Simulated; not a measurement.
**Spin valve Cu(110) / 2 Ni(110) / 7 Cu(110) / 2 Ni(110) / Cu(110) and its spacer series**

Wanted: ballistic GMR of Cu(110) / 2 Ni(110) / 7 Cu(110) / 2 Ni(110) / Cu(110) and its neighbours in thickness.

Method: plane-wave DFT, PBE, PAW files, collinear spin; ballistic transport by layer matching (Landauer), zero bias; PAW set soft_1.

## (1) The structure

The cell holds 24 atoms: 20 Cu and 4 Ni. Its edges and angles: a = 2.556 Å, b = 3.615 Å, c = 30.298 Å, α = 90.0°, β = 90.0°, γ = 90.0°. It derives from Cu and Ni. Regions: lead, 13 atoms (13 Cu); films, 11 atoms (4 Ni and 7 Cu). The structure is stacked along c, and the current runs across the ab planes.

## (2) Parallel, 7-layer spacer

Two magnetic films with parallel starting moments sit in the lead. A narrow smearing and a dense mesh are used since the coupling energy is a small difference of large numbers. Energies from -0.27 to 0.27 eV in steps of 0.036 eV cover the slope of the Fermi function at 300 K, so the program can form a conductance.

File input.yaml:

```yaml
crystal:
  lattice:
    - [2.5561627297, 0.0, 0.0]
    - [0.0, 3.61496, 0.0]
    - [0.0, 0.0, 30.2976710383]
  atoms:
    - { symbol: Cu, position: [0.0, 0.0, 0.0210920728] }
    - { symbol: Cu, position: [0.5, 0.5, 0.0632762183] }
    - { symbol: Cu, position: [0.0, 0.0, 0.1054603639] }
    - { symbol: Cu, position: [0.5, 0.5, 0.1476445094] }
    - { symbol: Cu, position: [0.0, 0.0, 0.189828655] }
    - { symbol: Cu, position: [0.5, 0.5, 0.2320128005] }
    - { symbol: Ni, position: [0.0, 0.0, 0.2726445094], spin: 1.0 }
    - { symbol: Ni, position: [0.5, 0.5, 0.3117237817], spin: 1.0 }
    - { symbol: Cu, position: [0.0, 0.0, 0.3523554906] }
    - { symbol: Cu, position: [0.5, 0.5, 0.3945396361] }
    - { symbol: Cu, position: [0.0, 0.0, 0.4367237817] }
    - { symbol: Cu, position: [0.5, 0.5, 0.4789079272] }
    - { symbol: Cu, position: [0.0, 0.0, 0.5210920728] }
    - { symbol: Cu, position: [0.5, 0.5, 0.5632762183] }
    - { symbol: Cu, position: [0.0, 0.0, 0.6054603639] }
    - { symbol: Ni, position: [0.5, 0.5, 0.6460920728], spin: 1.0 }
    - { symbol: Ni, position: [0.0, 0.0, 0.685171345], spin: 1.0 }
    - { symbol: Cu, position: [0.5, 0.5, 0.7258030539] }
    - { symbol: Cu, position: [0.0, 0.0, 0.7679871995] }
    - { symbol: Cu, position: [0.5, 0.5, 0.810171345] }
    - { symbol: Cu, position: [0.0, 0.0, 0.8523554906] }
    - { symbol: Cu, position: [0.5, 0.5, 0.8945396361] }
    - { symbol: Cu, position: [0.0, 0.0, 0.9367237817] }
    - { symbol: Cu, position: [0.5, 0.5, 0.9789079272] }
magnetization:
  spin_polarized: true
kpoints:
  mp_grid: { grid: [16, 12, 1] }
hamiltonian:
  xc: pbe
  pseudopotentials: { kind: paw, paw: { folder: soft_1 } }
scf:
  occupations: { method: fermi_dirac, width: 0.05 }
output:
  transmission:
    leads: [[0, 1]]
    kmesh: [18, 14]
    e_range: [-0.27, 0.27]
    de: 0.036
  write_potential: true
  write_density: true
  volumetric_format: npy
```

Launch:

```
$ dft run input.yaml --threads 8 --pin off --max-ram 15360MiB --backend cpu --events-out ev --progress --plain --runs-dir out
```

Numbers of over 12 decimals in the logs are rounded to 6 here.

Log:

```text
Engine: dft, x86_64-unknown-linux-gnu
Pseudopotentials: kind: paw
Pseudopotential: Cu, paw, valence charge 19, recommended cutoff 420 eV (normal), soft_1/Cu.paw
Pseudopotential: Ni, paw, valence charge 18, recommended cutoff 420 eV (normal), soft_1/Ni.paw
Functional definition: PBE
  parameter kappa = 0.804
  parameter beta = 0.066725
  exchange = pbe_x(kappa = kappa, mu = beta*pi^2/3)
  correlation = pbe_c(beta = beta)
Crystal: 24 atoms, lattice volume = 279.963 Å³
Basis set: ecut = 420 eV, 5493 PW (Γ)
Bands: 274, of which v1, the nominal top of the filled ones, is band 226 counted from 1 (225 counted from 0)
Symmetry: 8 space group operations
Space group: Pmmm (ITA 47), of the structure as read, at distance tolerance 6.5e-5 Å
Magnetic group: BNS 47.249 (UNI 347), of the structure as read, at distance tolerance 6.5e-5 Å
k-points: 63 of 192
Non-local potential: Cu, projectors of the file, l = 0: 3, l = 1: 2, l = 2: 3, l = 3: 1
Non-local potential: Ni, projectors of the file, l = 0: 3, l = 1: 2, l = 2: 3, l = 3: 1
PAW form: soft (Blöchl's): semilocal exchange-correlation on the pseudo side does not see the compensation charge
PAW one-centre angular grid: Cu, 590 points (default); XC on 64 Gauss nodes
PAW one-centre angular grid: Ni, 590 points (default); XC on 64 Gauss nodes
Initial density: superposition of atomic densities (chi_scale 0.1, normalization cell)
Starting moments: Σ|m| = 4 μB on 4 of 24 sites
Initial wavefunctions: pseudopotential atomic-orbital guess
Functional: x = pbe(κ = 0.804, μ = 0.219515), c = pbe(β = 0.066725)
SCF iter   1: F=—  HF=-155877.504154 eV  |F-HF|=—  |Δ(HF+E_count)|=         —  Δρ=1.69e-1 (↑1.51e-1 ↓1.69e-1)  dr2=2.99e2  dr2_m=6.65e0  M=0.296 μB ∫|m|=0.502 μB  β_m=0.30  ethr=3.10e-3  ⟨swp⟩=4.4  Hψ=104100  notcnv=0  defer=584
Mixer restart at iter 1: flushing history
preconditioner: auto → Kerker (q_TF=auto, 2.955 Å⁻¹)  [metal: Δε(μ)=0.005 eV  Ē_g=9.083 eV  σ=0.050 eV  W_gap=0.02  n_scr=104 (ndim 8)  ℏωp=35.8 eV  f_vac=0.000  D(μ)=12.36/eV (n_scr^D=94)]
spin=Collinear: Kerker preconditioning applied to the charge; magnetization (m = ρ↑ − ρ↓) channel mixes plain (no charge-response kernel on spin).
SCF iter   2: F=—  HF=-155866.911464 eV  |F-HF|=—  |Δ(HF+E_count)|=    1.06e1  Δρ=4.12e-2 (↑4.12e-2 ↓3.78e-2)  dr2=4.22e1  dr2_m=2.55e0  M=0.589 μB ∫|m|=0.756 μB  β_m=0.33  ethr=3.10e-3  ⟨swp⟩=2.2  Hψ=70054  notcnv=0  defer=4357
SCF iter   3: F=—  HF=-155864.166266 eV  |F-HF|=—  |Δ(HF+E_count)|=    2.75e0  Δρ=5.30e-2 (↑3.40e-2 ↓5.30e-2)  dr2=6.58e1  dr2_m=1.61e0  M=0.246 μB ∫|m|=0.378 μB  β_m=0.39  ethr=3.10e-3  ⟨swp⟩=2.8  Hψ=54975  notcnv=0  defer=4489
SCF iter   4: F=—  HF=-155862.443990 eV  |F-HF|=—  |Δ(HF+E_count)|=    1.72e0  Δρ=1.26e-2 (↑1.24e-2 ↓1.26e-2)  dr2=2.23e1  dr2_m=9.75e-2  M=0.072 μB ∫|m|=0.150 μB  β_m=0.40  ethr=3.10e-3  ⟨swp⟩=2.0  Hψ=41857  notcnv=0  defer=4490
SCF iter   5: F=—  HF=-155862.486670 eV  |F-HF|=—  |Δ(HF+E_count)|=   4.27e-2  Δρ=1.44e-2 (↑7.66e-3 ↓1.44e-2)  dr2=1.20e1  dr2_m=5.42e-2  M=0.067 μB ∫|m|=0.127 μB  β_m=0.38  ethr=3.10e-3  ⟨swp⟩=2.0  Hψ=40640  notcnv=0  defer=4552
SCF iter   6: F=—  HF=-155862.367914 eV  |F-HF|=—  |Δ(HF+E_count)|=   1.19e-1  Δρ=8.70e-3 (↑8.70e-3 ↓8.70e-3)  dr2=7.64e-1  dr2_m=6.66e-4  M=0.279 μB ∫|m|=0.332 μB  β_m=0.50  ethr=2.65e-3  ⟨swp⟩=2.0  Hψ=36261  notcnv=0  defer=4552
SCF iter   7: F=—  HF=-155862.411446 eV  |F-HF|=—  |Δ(HF+E_count)|=   4.35e-2  Δρ=8.02e-3 (↑5.54e-3 ↓8.02e-3)  dr2=4.27e-1  dr2_m=7.76e-3  M=0.365 μB ∫|m|=0.437 μB  β_m=0.52  ethr=1.69e-4  ⟨swp⟩=2.1  Hψ=49116  notcnv=0  defer=4560
SCF iter   8: F=—  HF=-155862.421401 eV  |F-HF|=—  |Δ(HF+E_count)|=   9.95e-3  Δρ=4.01e-3 (↑3.15e-3 ↓4.01e-3)  dr2=5.50e-1  dr2_m=1.36e-3  M=0.259 μB ∫|m|=0.333 μB  β_m=0.44  ethr=9.46e-5  ⟨swp⟩=2.0  Hψ=51258  notcnv=0  defer=4560
SCF iter   9: F=—  HF=-155862.410172 eV  |F-HF|=—  |Δ(HF+E_count)|=   1.12e-2  Δρ=2.21e-3 (↑2.21e-3 ↓2.21e-3)  dr2=2.38e-1  dr2_m=3.89e-6  M=0.292 μB ∫|m|=0.369 μB  β_m=0.44  ethr=9.46e-5  ⟨swp⟩=1.0  Hψ=39826  notcnv=0  defer=4552
[...]
SCF iter  21: F=—  HF=-155862.404928 eV  |F-HF|=—  |Δ(HF+E_count)|=   5.42e-7  Δρ=4.61e-5 (↑3.95e-5 ↓4.61e-5)  dr2=1.32e-6  dr2_m=4.60e-6  M=0.596 μB ∫|m|=0.753 μB  β_m=0.67  ethr=1.32e-9  ⟨swp⟩=1.9  Hψ=38075  notcnv=0  defer=4556
SCF iter  22: F=—  HF=-155862.404929 eV  |F-HF|=—  |Δ(HF+E_count)|=   1.22e-6  Δρ=3.83e-5 (↑3.83e-5 ↓2.80e-5)  dr2=1.71e-6  dr2_m=2.26e-6  M=0.597 μB ∫|m|=0.755 μB  β_m=0.55  ethr=2.91e-10  ⟨swp⟩=2.0  Hψ=60584  notcnv=0  defer=4556
SCF iter  23: F=—  HF=-155862.404929 eV  |F-HF|=—  |Δ(HF+E_count)|=   1.69e-9  Δρ=1.99e-5 (↑1.60e-5 ↓1.99e-5)  dr2=5.34e-6  dr2_m=3.98e-7  M=0.600 μB ∫|m|=0.758 μB  β_m=0.44  ethr=2.91e-10  ⟨swp⟩=2.0  Hψ=62459  notcnv=0  defer=4556
SCF iter  24: F=—  HF=-155862.404929 eV  |F-HF|=—  |Δ(HF+E_count)|=   3.31e-7  Δρ=1.29e-5 (↑8.74e-6 ↓1.29e-5)  dr2=2.64e-6  dr2_m=1.92e-7  M=0.603 μB ∫|m|=0.762 μB  β_m=0.55  ethr=2.91e-10  ⟨swp⟩=2.0  Hψ=55260  notcnv=0  defer=4556
SCF iter  25: F=—  HF=-155862.404929 eV  |F-HF|=—  |Δ(HF+E_count)|=   2.14e-7  Δρ=7.58e-6 (↑5.39e-6 ↓7.58e-6)  dr2=1.13e-6  dr2_m=1.05e-8  M=0.601 μB ∫|m|=0.760 μB  β_m=0.48  ethr=2.91e-10  ⟨swp⟩=1.9  Hψ=40914  notcnv=0  defer=4556
SCF iter  26: F=—  HF=-155862.404929 eV  |F-HF|=—  |Δ(HF+E_count)|=   2.71e-9  Δρ=4.10e-6 (↑4.10e-6 ↓3.69e-6)  dr2=7.52e-8  dr2_m=2.75e-8  M=0.601 μB ∫|m|=0.760 μB  β_m=0.68  ethr=2.49e-10  ⟨swp⟩=1.1  Hψ=34568  notcnv=0  defer=4556
SCF iter  27: F=—  HF=-155862.404929 eV  |F-HF|=—  |Δ(HF+E_count)|=   7.31e-9  Δρ=3.63e-6 (↑2.64e-6 ↓3.63e-6)  dr2=6.96e-8  dr2_m=8.65e-9  M=0.602 μB ∫|m|=0.760 μB  β_m=0.63  ethr=1.66e-11  ⟨swp⟩=2.0  Hψ=52145  notcnv=0  defer=4556
SCF iter  28: F=—  HF=-155862.404929 eV  |F-HF|=—  |Δ(HF+E_count)|=   4.98e-9  Δρ=2.41e-6 (↑1.53e-6 ↓2.41e-6)  dr2=5.09e-8  dr2_m=3.73e-9  M=0.601 μB ∫|m|=0.760 μB  β_m=0.55  ethr=1.54e-11  ⟨swp⟩=2.0  Hψ=49199  notcnv=0  defer=4556
SCF iter  29: F=—  HF=-155862.404929 eV  |F-HF|=—  |Δ(HF+E_count)|=  2.33e-10  Δρ=9.15e-7 (↑9.15e-7 ↓9.13e-7)  dr2=2.24e-8  dr2_m=1.25e-10  M=0.601 μB ∫|m|=0.760 μB  β_m=0.55  ethr=1.13e-11  ⟨swp⟩=1.8  Hψ=38066  notcnv=0  defer=4556
SCF iter  30: F=-155862.404929 eV  HF=-155862.404929 eV  |F-HF|=3.90e-9  |Δ(HF+E_count)|=  5.82e-11  Δρ=5.40e-7 (↑5.10e-7 ↓5.40e-7)  dr2=3.26e-9  dr2_m=3.28e-11  M=0.601 μB ∫|m|=0.760 μB  ethr=4.96e-12  ⟨swp⟩=7.4  Hψ=145708  notcnv=0
SCF 1 converged in 30 iterations: F = -155862.404929 eV  dr2 = 3.26e-9
  greatest PAW one-centre occupation: 1.001 electrons in one spin orbital (limit 2), on the Ni atom at site 16 (counted from 0), in its partial waves of l = 1
at 1 of the mixer's solves, the last at iteration 12, it left a direction of its history that read negative out of its fit and stepped the other way along it
transmission: 784 of 7840 steps passed
transmission: 1568 of 7840 steps passed
[...]
transmission: 7840 of 7840 steps passed
SCF converged after 30 iterations
Magnetization: 0.6014 μB (226.3007 up, 225.6993 down)
Absolute magnetization: 0.7635 μB (∫|ρ↑−ρ↓|, with the PAW one-centre terms)
Spin contamination: 0.0366 ħ² per cell (⟨S²⟩ above its minimum at these occupations)
Per-site moments (μB) at R_I (Å): [(-0.00016307, 1.054417), (-0.000551934, 1.054417), (-4.916735576463118e-5, 1.054417), (-0.00108234, 1.054417), (-0.00182794, 1.035015), (0.00227193, 0.996211), (0.164862, 0.996211), (0.163228, 0.996211), (0.00188557, 0.996211), (-0.00190181, 1.035015), (-0.000987741, 1.054417), (3.542977449974927e-5, 1.054417), (-0.000987741, 1.054417), (-0.00190181, 1.035015), (0.00188557, 0.996211), (0.163228, 0.996211), (0.164862, 0.996211), (0.00227193, 0.996211), (-0.00182794, 1.035015), (-0.00108234, 1.054417), (-4.916735576388696e-5, 1.054417), (-0.000551934, 1.054417), (-0.00016307, 1.054417), (-0.000917218, 1.054417)]
Free energy (F): -155862.404929 eV
Harris-Foulkes:  -155862.404929 eV  (|F-HF|=3.90e-9)
Internal energy: -155862.297671 eV  (E = F + TS)
E sigma→0 (E₀):  -155862.351300 eV
Entropy (-TS):   -0.107258 eV (-4.469 meV/atom)
Fermi energy:    16.518440 eV
--- Per-component energies (eV) ---
  E_band       = -8501.943713
  E_kinetic    = 6594.903744
  E_local      = -101107.701415  (includes V_loc(G=0)·N_el)
  E_nonlocal   = 17321.521324
  E_hartree    = 44135.584995
  E_xc         = -1831.625522
  E_vxc        = -2364.646793  (∫ρ·V_xc dr)
  E_paw        = -42923.188243  (= ΣΔE_a)
  E_vpaw       = -17217.214692  (= ΣTr[D̂ρ^β])
  E_aug_tail   = 0.022299  (compensation charges beyond the density's cutoff)
  E_ewald      = -78051.814853
  E_smearing   = -0.107258  (= −TS)
  E_closure    = -0.000000  (closes the sum)
  Σ components = -155862.404929   (vs F -155862.404929, Δ=0.00e0)
--- Band table (eV; the first three rows and the last of 126) ---
  k-point 0 ↑: bands = [... 222 lower, 15.8689, 15.9926, 15.9939, 16.3681, 16.3681, 16.6903, 16.7297, 18.0589, ... 44 higher]
  k-point 1 ↑: bands = [... 222 lower, 15.8507, 16.0186, 16.0194, 16.3552, 16.3552, 16.6745, 16.7121, 17.5567, ... 44 higher]
  k-point 2 ↑: bands = [... 222 lower, 15.7938, 16.0787, 16.0790, 16.3242, 16.3243, 16.4961, 16.6150, 16.6502, ... 44 higher]
  k-point 62 ↓: bands = [... 222 lower, 17.5578, 17.5661, 17.5837, 17.5927, 18.8323, 18.8511, 18.9415, 18.9605, ... 44 higher]
--- Transmission ---
  basis      : 85 plane waves across, 49 finite elements along
  points     : 80, standing for a mesh of 18 x 14
  filling    : by the input's occupations and mesh, since the crystals that have channels conduct as metals do. If one of these is a semiconductor, that mesh has misplaced its level
  energies   : 16 from -0.270000 to 0.270000 eV about the Fermi level, 0.036000 eV apart; the leads are filled to 0.000000 eV, and channels, transmission and decay are at 0.018000 eV
  crystal 0  : Cu2, at the sites [0, 1], period 2.5562 Å, over 16.62 Å; its Hamiltonian steps by up to 2.1 meV
    offset         : up to 0.0000 Å between an atom of the period and one for which it stands
    filled         : 2.2 meV under the level at which it is neutral
    channels       : 1.369048e0 up, 1.369048e0 down
    conductance    : 1.1430e15 S/m² at 300 K; may be off by some 0.0 % by where its bands' edges are placed, 7.5 % from the k-mesh, 0.0 % from the distance to neutral
    slowest decay  : 0.1453 /Å at (0.0556, 0.4286)
  junction   : crystal 0 to crystal 0, 0.00 to 27.74 Å
    transmission   : 9.659378e-1 up, 7.823229e-1 down
    conductance    : 7.1811e14 S/m² at 300 K (7.6397e14 on every other point, 7.1791e14 on every other energy)
    error estimate : 0.0 % from the energy spacing and 0.0 % from band edges of the leads and from resonances (wavevectors taken as independent; lower de), 9.8 % from the k-mesh, 1.0 % from the steps of its leads' Hamiltonians or their offsets (lay more layers), 0.3 % from the distance to neutral
    resistance     : 4.9135e-4 Ω µm² beyond half of each lead's own
```

It took 4.2 min on 8 threads of Intel Xeon 6975P-C (Granite Rapids), shared host; peak memory 7.7 GiB.

In the SCF lines HF is the Harris–Foulkes energy and dr2 the Hartree energy of the density residual, in eV; the loop may stop once dr2 is under the threshold and the program's other checks hold. Hψ counts applications of the Hamiltonian.

This step gave:

```yaml
free_energy: -155862.4049 eV
energy_at_zero_smearing: -155862.3513 eV
fermi_energy: 16.52 eV
magnetization: 0.6014 μB
absolute_magnetization: 0.7635 μB
cell_area: 9.240 Å²
step_of_the_lead_s_potential: 2.1 meV
ballistic_conductance_of_the_lead: 1.14e15 S/m²
estimated_errors_of_the_lead_s_conductance: 0, 7.5, 0 % (band edges, k-mesh, distance from neutral)
lead_conductance_per_cell: 1.363 G₀
conductance_of_the_junction: 7.18e14 S/m²
junction_conductance_per_cell: 0.8564 G₀
estimated_errors_of_the_junction_s_conductance: 0, 0, 9.8, 1, 0.3 % (energy step, band edges, k-mesh, leads' steps, distance from neutral)
area_resistance_that_the_stack_adds_contact_term_taken_off_spin_by_spin: 0.4914 fΩ m²
```

Per spin. Table of transmission, zone mean by energy, zero at the Fermi level:

```csv
energy (eV),T up,T down
-0.270,0.714,0.739
-0.234,0.687,0.713
-0.198,0.739,0.754
-0.162,0.786,0.709
-0.126,0.837,0.721
-0.090,0.882,0.713
-0.054,0.875,0.682
-0.018,0.932,0.743
0.018,0.966,0.782
0.054,0.999,0.815
0.090,1.02,0.864
0.126,1.02,0.889
0.162,1.02,0.947
0.198,1.03,0.977
0.234,1.03,0.989
0.270,1.02,0.984
```

Per spin. Table of open channels, zone mean by energy, zero at the Fermi level:

```csv
energy (eV),lead up,lead down
-0.270,1.37,1.37
-0.234,1.37,1.37
-0.198,1.35,1.35
-0.162,1.35,1.35
-0.126,1.35,1.35
-0.090,1.35,1.35
-0.054,1.34,1.35
-0.018,1.37,1.37
0.018,1.37,1.37
0.054,1.37,1.37
0.090,1.37,1.37
0.126,1.37,1.37
0.162,1.38,1.38
0.198,1.41,1.41
0.234,1.41,1.41
0.270,1.41,1.41
```

Transmission over k1 and k2. At -0.0180 eV from the Fermi level (the log's summary may quote the solved energy on the other side of it), spin up.

Ten even steps from '0' (0.00) to '9' (1.99):
```
956669780008796665
143343684248634334
003324558985542330
005244448884444250
004454444444445440
004544444444444540
004444444444444440
004544444444444540
004454444444445440
005244448884444250
003324558985542330
143343684248634334
956669780008796665
999999530003599999
```
Columns: k1 (b1) from -0.5 to 0.444; rows upwards: k2 (b2) from -0.5 to 0.429.

Open channels over k1 and k2. At -0.0180 eV from the Fermi level (the log's summary may quote the solved energy on the other side of it), spin up.

Ten even steps from '_' (0.00) to '@' (2.00):
```
@@@@@@@@@@@@@@@@______@@@@@@@@@@@@@@
@@++++++@@@@@@@@@@@@@@@@@@@@@@++++++
@@++++++++++@@@@@@@@@@@@@@++++++++++
@@++++++++++++@@@@@@@@@@++++++++++++
@@++++++++++++++++++++++++++++++++++
@@++++++++++++++++++++++++++++++++++
@@++++++++++++++++++++++++++++++++++
@@++++++++++++++++++++++++++++++++++
@@++++++++++++++++++++++++++++++++++
@@++++++++++++@@@@@@@@@@++++++++++++
@@++++++++++@@@@@@@@@@@@@@++++++++++
@@++++++@@@@@@@@@@@@@@@@@@@@@@++++++
@@@@@@@@@@@@@@@@______@@@@@@@@@@@@@@
@@@@@@@@@@@@@@@@______@@@@@@@@@@@@@@
```
Columns: k1 (b1) from -0.5 to 0.444; rows upwards: k2 (b2) from -0.5 to 0.429.

The lead's potential steps by 2.1 meV from period to period, small in itself. The program estimates the junction's conductance to 9.8 % from the k-mesh, 0.3 % from the leads' distance from neutral and 1 % from their steps.

By hand: 1/G − 1/G_lead = 1/0.7181 − 1/1.143 = 0.518 fΩ m² with G in 10¹⁵ S/m²; the program, which takes the two spins apart, gives 0.491.

(Continued in part 2 of 3.)

[Logs are printed without paths, hosts, clocks, repeated set-up lines and the standing remarks that a program may print on its own settings, such as how far it seeks lower states.]

[Hosts, paths, dates, database ids (printed as entryN), source tags and the programs' standing remarks are cut or masked in the printed files.]
